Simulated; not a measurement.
# Lattice dynamics of KBiO3 (model cell, started as cubic perovskite with Bi in the octahedra)

The cell of KBiO3 (model cell, started as cubic perovskite with Bi in the octahedra) is at rest. What are its phonons? After the zone centre comes a 4×4×4 q mesh on a 8×8×8 k mesh.

Program: an electronic-structure code. Level of theory: DFT PBEsol, scalar-relativistic, plane waves, PAW; PAW set soft_1. Results are calculated unless marked as measured.

The structure was built from a prototype and need not be the compound's stable phase.

## (1) Starting point

It takes space group Pm-3m (No. 221, cubic). Conventional cell: a = 4.203 Å, b = 4.203 Å, c = 4.203 Å, α = 90.00°, β = 90.00°, γ = 90.00°. Nearest to K lie 12 O at 2.97 Å. Bi has 6 O at 2.10 Å nearest. O has 2 Bi at 2.10 Å and 4 K at 2.97 Å nearest. Farther neighbours and most contacts between anions are not listed.

Coordinates:

```cif
data_structure
_symmetry_space_group_name_H-M 'P 1'
_symmetry_Int_Tables_number 1
_cell_length_a 4.2031
_cell_length_b 4.2031
_cell_length_c 4.2031
_cell_angle_alpha 90.000
_cell_angle_beta 90.000
_cell_angle_gamma 90.000
_cell_volume 74.25
loop_
_atom_site_label
_atom_site_type_symbol
_atom_site_fract_x
_atom_site_fract_y
_atom_site_fract_z
_atom_site_occupancy
K1 K 0.00000 0.00000 0.00000 1
Bi2 Bi 0.50000 0.50000 0.50000 1
O3 O 0.50000 0.50000 0.00000 1
O4 O 0.50000 0.00000 0.50000 1
O5 O 0.00000 0.50000 0.50000 1
```

## (2) Linear response at the zone centre

The cell comes from relaxations at this level that are not shown. The zone centre comes first: it holds the modes that light can see, as far as symmetry allows. No field response is asked, since the mesh shows no gap.

Input file input.yaml:

```yaml
crystal:
  lattice:
    - [4.2031162942, 0.0, 0.0]
    - [0.0, 4.2031162942, 0.0]
    - [0.0, 0.0, 4.2031162942]
  atoms:
    - { symbol: K, position: [0.0, 0.0, 0.0] }
    - { symbol: Bi, position: [0.5, 0.5, 0.5] }
    - { symbol: O, position: [0.5, 0.5, 0.0] }
    - { symbol: O, position: [0.5, 0.0, 0.5] }
    - { symbol: O, position: [0.0, 0.5, 0.5] }
kpoints:
  mp_grid: { grid: [8, 8, 8] }
hamiltonian:
  xc: pbesol
  pseudopotentials: { kind: paw, paw: { folder: soft_1 }, xc_functional: pbe }
scf:
  occupations: { method: methfessel_paxton, width: 0.2 }
output:
  eigenvalues: true
phonons:
  method: dfpt
```

Command:

```
$ dft run input.yaml --threads 4 --pin off --max-ram 16384MiB --backend cpu --events-out ev --progress --plain --runs-dir out
```

Numbers of over 12 decimals in the logs are rounded to 6 here.

The log of the run:

```text
zone centre: on kpoints.mp_grid the ground state, and the responses unless they are solved on pairs of k-points, stand on 125 of the mesh's 512 k-points, reduced under 8 symmetry operations, with k and −k counted as one. Each operation leaves every solved displacement unchanged or reverses it
Engine: dft, aarch64-unknown-linux-gnu
Pseudopotentials: kind: paw
Pseudopotential: K, paw, valence charge 9, recommended cutoff 420 eV (normal), soft_1/K.paw
Pseudopotential: Bi, paw, valence charge 15, recommended cutoff 420 eV (normal), soft_1/Bi.paw
Pseudopotential: O, paw, valence charge 6, recommended cutoff 420 eV (normal), soft_1/O.paw
Functional definition: PBEsol
  exchange = pbesol_x
  correlation = pbesol_c
Crystal: 5 atoms, lattice volume = 74.253 Å³
Basis set: ecut = 420 eV, 1419 PW (Γ), exchange–correlation on 60×60×60 points (8 copies of the dense FFT grid, shifted against one another)
Bands: 26, of which v1, the nominal top of the filled ones, is band 21 counted from 1 (20 counted from 0)
Symmetry: 48 space group operations
k-points: 125 of 512 (irreducible under 8 space group operations)
Non-local potential: K, projectors of the file, l = 0: 3, l = 1: 2, l = 2: 2
Non-local potential: Bi, projectors of the file, l = 0: 2, l = 1: 2, l = 2: 2, l = 3: 1
Non-local potential: O, projectors of the file, l = 0: 2, l = 1: 2, l = 2: 1
PAW form: soft (Blöchl's): semilocal exchange-correlation on the pseudo side does not see the compensation charge
PAW frozen core: K, regenerated for the run's functional, and the local potential with it (the file was generated under x = pbe(κ = 0.804, μ = 0.219515), c = pbe(β = 0.066725))
PAW frozen core: Bi, regenerated for the run's functional, and the local potential with it (the file was generated under x = pbe(κ = 0.804, μ = 0.219515), c = pbe(β = 0.066725))
PAW frozen core: O, regenerated for the run's functional, and the local potential with it (the file was generated under x = pbe(κ = 0.804, μ = 0.219515), c = pbe(β = 0.066725))
PAW one-centre angular grid: K, 110 points (default); XC on 64 Gauss nodes
PAW one-centre angular grid: Bi, 590 points (default); XC on 64 Gauss nodes
PAW one-centre angular grid: O, 110 points (default); XC on 64 Gauss nodes
Initial density: superposition of atomic densities (chi_scale 0.1, normalization cell, long waves kept (reshape's long-wave potential 0.00 eV rms))
Initial wavefunctions: pseudopotential atomic-orbital guess
Functional: x = pbesol(κ = 0.804, μ = 0.123457), c = pbesol(β = 0.046)
SCF iter   1: F=—  HF=-15442.249330 eV  |F-HF|=—  |Δ(HF+E_count)|=         —  Δρ=6.09e-2  dr2=2.82e0  ethr=3.10e-3  ⟨swp⟩=5.4  Hψ=15073  notcnv=0
preconditioner: auto → Kerker (q_TF=auto, 2.481 Å⁻¹)  [metal: Δε(μ)=0.042 eV  Ē_g=17.390 eV  σ=0.200 eV  W_gap=0.17  n_scr=18 (ndim 8)  ℏωp=27.3 eV  f_vac=0.000  D(μ)=1.74/eV (n_scr^D=6)]
SCF iter   2: F=—  HF=-15441.640429 eV  |F-HF|=—  |Δ(HF+E_count)|=   6.09e-1  S|Δr|=    0.00e0  Δρ=3.46e-2  dr2=1.32e0  ethr=3.10e-3  ⟨swp⟩=2.0  Hψ=5118  notcnv=0  defer=105
SCF iter   3: F=—  HF=-15441.118310 eV  |F-HF|=—  |Δ(HF+E_count)|=   5.22e-1  S|Δr|=    0.00e0  Δρ=9.30e-3  dr2=1.81e-1  ethr=3.10e-3  ⟨swp⟩=3.2  Hψ=7497  notcnv=0  defer=105
SCF iter   4: F=—  HF=-15441.041036 eV  |F-HF|=—  |Δ(HF+E_count)|=   7.73e-2  S|Δr|=    0.00e0  Δρ=4.08e-3  dr2=2.55e-2  ethr=4.32e-4  ⟨swp⟩=2.6  Hψ=4979  notcnv=0  defer=99
SCF iter   5: F=—  HF=-15441.032844 eV  |F-HF|=—  |Δ(HF+E_count)|=   8.19e-3  S|Δr|=    0.00e0  Δρ=1.31e-3  dr2=2.00e-3  ethr=6.08e-5  ⟨swp⟩=2.1  Hψ=4493  notcnv=0  defer=99
SCF iter   6: F=—  HF=-15441.033430 eV  |F-HF|=—  |Δ(HF+E_count)|=   5.86e-4  S|Δr|=    0.00e0  Δρ=2.43e-4  dr2=4.29e-5  ethr=4.75e-6  ⟨swp⟩=2.0  Hψ=4640  notcnv=0  defer=99
SCF iter   7: F=—  HF=-15441.033505 eV  |F-HF|=—  |Δ(HF+E_count)|=   7.49e-5  S|Δr|=    0.00e0  Δρ=6.31e-5  dr2=3.18e-6  ethr=1.02e-7  ⟨swp⟩=2.9  Hψ=5923  notcnv=0  defer=99
SCF iter   8: F=—  HF=-15441.033520 eV  |F-HF|=—  |Δ(HF+E_count)|=   1.47e-5  S|Δr|=    0.00e0  Δρ=2.14e-5  dr2=4.19e-7  ethr=7.58e-9  ⟨swp⟩=2.4  Hψ=5500  notcnv=0  defer=90
SCF iter   9: F=—  HF=-15441.033521 eV  |F-HF|=—  |Δ(HF+E_count)|=   8.90e-7  S|Δr|=    0.00e0  Δρ=5.39e-6  dr2=2.74e-8  ethr=9.98e-10  ⟨swp⟩=2.3  Hψ=5486  notcnv=0  defer=90
SCF iter  10: F=—  HF=-15441.033521 eV  |F-HF|=—  |Δ(HF+E_count)|=   1.63e-8  S|Δr|=    0.00e0  Δρ=1.08e-6  dr2=6.60e-10  ethr=6.53e-11  ⟨swp⟩=2.2  Hψ=5398  notcnv=0  defer=90
SCF iter  11: F=—  HF=-15441.033521 eV  |F-HF|=—  |Δ(HF+E_count)|=  4.69e-10  S|Δr|=    0.00e0  Δρ=2.08e-7  dr2=2.04e-11  ethr=1.57e-12  ⟨swp⟩=2.0  Hψ=5715  notcnv=0  defer=90
SCF iter  12: F=-15441.033521 eV  HF=-15441.033521 eV  |F-HF|=3.64e-12  |Δ(HF+E_count)|=  5.82e-11  S|Δr|=    0.00e0  Δρ=5.33e-8  dr2=1.46e-12  ethr=1.00e-12  ⟨swp⟩=11.4  Hψ=16949  notcnv=0
SCF 1 converged in 12 iterations: F = -15441.033521 eV  dr2 = 1.46e-12
  greatest PAW one-centre occupation: 0.993 electrons in one spin orbital (limit 2), on the Bi atom at site 1 (counted from 0), in its partial waves of l = 2
DFPT response loops at Γ: preconditioner auto → Kerker (q_TF=auto, 2.481 Å⁻¹) (partly filled bands, converged f_vac=0.023); β = 1.00, the filter's whole step (`scf.mixing.beta` (0.50) is not read by the response loops under this deck's `scf.mixing.preconditioner`; to damp them name `kerker` or `kerker_dos`, under which they read `scf.mixing.beta`, and type it under 1.00, their step now; both keys bind the ground state too); Broyden in place of MSR1
SCF converged after 12 iterations
Stability not checked: this state was not tested for a lower state beside it, because cold or Methfessel-Paxton smearing, or corrected tetrahedra, fill the levels in a way that the test cannot read (fill_not_monotonic; see scf.lower_state_search)
Free energy (F): -15441.033521 eV
Harris-Foulkes:  -15441.033521 eV  (|F-HF|=3.64e-12)
Internal energy: -15441.030039 eV  (E = F + TS)
E sigma→0 (E₀):  -15441.032650 eV
Entropy (-TS):   -0.003482 eV (-0.696 meV/atom)
Fermi energy:    7.032246 eV
--- Per-component energies (eV) ---
  E_band       = -187.678976
  E_kinetic    = 1011.294973
  E_local      = -2816.506326  (includes V_loc(G=0)·N_el)
  E_nonlocal   = 586.818886
  E_hartree    = 1026.696765
  E_xc         = -492.650057
  E_vxc        = -563.293937  (∫ρ·V_xc dr)
  E_paw        = -11746.391600  (= ΣΔE_a)
  E_vpaw       = -459.388698  (= ΣTr[D̂ρ^β])
  E_aug_tail   = 0.002566  (compensation charges beyond the density's cutoff)
  E_ewald      = -3010.598790
  E_core_change = 0.303543  (= ΣΔE_core)
  E_smearing   = -0.003482  (= −TS)
  E_closure    = -0.000000  (closes the sum)
  Σ components = -15441.033521   (vs F -15441.033521, Δ=0.00e0)
--- Band table (eV; the first three rows and the last of 125) ---
  k-point 0: bands = [... 17 lower, 6.1580, 6.1580, 6.1835, 6.1835, 6.1835, 13.6273, 14.9932, 14.9932, ... 1 higher]
  k-point 1: bands = [... 17 lower, 6.1454, 6.1454, 6.1608, 6.1608, 6.2609, 13.8644, 15.1464, 15.1628, ... 1 higher]
  k-point 2: bands = [... 17 lower, 6.1047, 6.1047, 6.1170, 6.1170, 6.9670, 14.4301, 15.5685, 15.5876, ... 1 higher]
  k-point 124: bands = [... 17 lower, 6.0490, 7.0896, 7.0896, 7.0896, 12.3380, 12.3380, 12.3380, 12.6103, ... 1 higher]
--- Phonons (Γ-DFPT): 4 representative perturbations + reference, on 125 of 512 k-points (Σ response iterations 13) ---
  k mesh reduced under 8 symmetry operations, with k and −k counted as one. Each operation leaves every solved displacement unchanged or reverses it
  ASR residual: 2.799e-5 → 0.000e0 eV/Å²; symmetrization residual: 5.418e-6 eV/Å²
  ASR residual per site (eV/Å²): 1.23e-5 6.63e-6 2.80e-5 2.80e-5 2.80e-5
  Γ frequencies (cm⁻¹): 0.00 0.00 0.00 101.95 101.95 101.95 120.11 120.11 120.11 131.11 131.11 131.11 548.70 548.70 548.70
  non-analytic LO–TO correction: not included (Born effective charges unavailable; polar crystals: no LO–TO splitting at Γ)
```

Run time: 27 s. Hardware: 4 threads of Arm Neoverse V2, shared host; peak memory 1 GiB; 98 s of CPU time.

This step gave:

```
volume per atom                                         : 14.85 Å³
gap on the k-mesh                                       : 0 eV
sum-rule residual before enforcement                    : 2.80e-5 eV/Å²
point group                                             : m-3m
highest optical mode at the zone centre (no LO-TO term) : 548.7 cm⁻¹
lowest optical zone-centre mode                         : 102.0 cm⁻¹
```

Patterns of degenerate modes are one choice out of their space. The modes at Γ (shares of kinetic energy by element, %):

| mode | frequency (cm⁻¹) | symmetry | K % | Bi % | O % |
| --- | --- | --- | --- | --- | --- |
| 1 | 0.0 | acoustic | 13 | 71 | 16 |
| 2 | 0.0 | acoustic | 13 | 71 | 16 |
| 3 | 0.0 | acoustic | 13 | 71 | 16 |
| 4 | 102.0 | T2u | 0 | 0 | 100 |
| 5 | 102.0 | T2u | 0 | 0 | 100 |
| 6 | 102.0 | T2u | 0 | 0 | 100 |
| 7 | 120.1 | T1u | 24 | 2 | 74 |
| 8 | 120.1 | T1u | 24 | 2 | 74 |
| 9 | 120.1 | T1u | 24 | 2 | 74 |
| 10 | 131.1 | T1u | 63 | 23 | 15 |
| 11 | 131.1 | T1u | 63 | 23 | 15 |
| 12 | 131.1 | T1u | 63 | 23 | 15 |
| 13 | 548.7 | T1u | 0 | 5 | 95 |
| 14 | 548.7 | T1u | 0 | 5 | 95 |
| 15 | 548.7 | T1u | 0 | 5 | 95 |

Displacements in mode 6 (102.0 cm⁻¹), the largest set to 1:
```
K1   0.00  0.00  0.00
Bi2  0.00  0.00  0.00
O3   0.08  1.00  0.00
O4  -0.08  0.00  0.00
O5   0.00 -1.00  0.00
```

Displacements in mode 13 (548.7 cm⁻¹), the largest set to 1:
```
K1   0.00 -0.01  0.00
Bi2  0.00 -0.06 -0.06
O3   0.00 -0.09  0.90
O4   0.00  1.00 -0.08
O5   0.00 -0.09 -0.08
```

Before it was imposed, the acoustic sum rule was missed by 2.8e-5 eV/Å². Small misses are needed for a sound result but don't prove that mesh and cutoff are converged. The lowest optical mode is real, 102 cm⁻¹.

(Part 1 of 2 ends here.)

[Logs are printed without paths, hosts, clocks, repeated set-up lines and the standing remarks that a program may print on its own settings, such as how far it seeks lower states.]

[Hosts, paths, dates, database ids (printed as entryN), source tags and the programs' standing remarks are cut or masked in the printed files.]
